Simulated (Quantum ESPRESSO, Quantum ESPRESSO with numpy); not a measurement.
Computed results, one entry a study.

```cif
data_lasb
_symmetry_space_group_name_H-M 'F-43m'
_symmetry_Int_Tables_number 216
_cell_length_a 7.2793
_cell_length_b 7.2793
_cell_length_c 7.2793
_cell_angle_alpha 90.000
_cell_angle_beta 90.000
_cell_angle_gamma 90.000
_cell_volume 385.72
loop_
_atom_site_label
_atom_site_type_symbol
_atom_site_symmetry_multiplicity
_atom_site_Wyckoff_symbol
_atom_site_fract_x
_atom_site_fract_y
_atom_site_fract_z
_atom_site_occupancy
La1 La 4 a 0.00000 0.00000 0.00000 1
Sb1 Sb 4 d 0.25000 0.25000 0.75000 1
_calc_subject 'Carriers in LaSb (invented, zincblende type)'
_calc_method 'DFT PBE, scalar-relativistic, plane waves, GBRV ultrasoft pseudopotentials'
_calc_program 'Quantum ESPRESSO 7.5 and Quantum ESPRESSO with numpy post-processing'
_calc_settings_of_one_run 'cutoff 40 Ry, 6×6×6 k-mesh, fixed occupations, SCF threshold 1.00e-11 Ry'
_calc_cost '8 runs, 5.1 min in all on 4 MPI ranks of Arm Neoverse V1, shared host (the runs of this entry)'
_calc_notes 'The structure was built from a prototype and need not be the compound’s stable phase. Semilocal functionals usually give gaps that are too small, and light masses that are too light along with them. Spin–orbit coupling is left out, which can shift and split bands of the heavier elements. The structure was built on a prototype and is not known to exist; its stability against other structures was not tested.'
_calc_gap '1.308 eV, direct'
_calc_valence_band_maximum 'W'
_calc_conduction_band_minimum 'W'
_calc_electron_masses_m '0.765, 0.765, 4.37'
_calc_electron_valleys '6'
_calc_hole_masses_m '0.653, 0.653, 14'
_calc_hole_valleys '6'
_calc_seebeck_coefficient_at_300_k_n_type_1e19_cm_minus3_x_y_z '-538, -538, -538 µV/K'
_calc_seebeck_coefficient_at_300_k_p_type_1e19_cm_minus3_x_y_z '516, 516, 516 µV/K'
```

[Launcher and loader lines and one remark on files are left out of these logs.]

[Logs are printed without paths, hosts, clocks, repeated set-up lines and the standing remarks that a program may print on its own settings, such as how far it seeks lower states.]

[Hosts, paths, dates, database ids (printed as entryN), source tags and the programs' standing remarks are cut or masked in the printed files.]
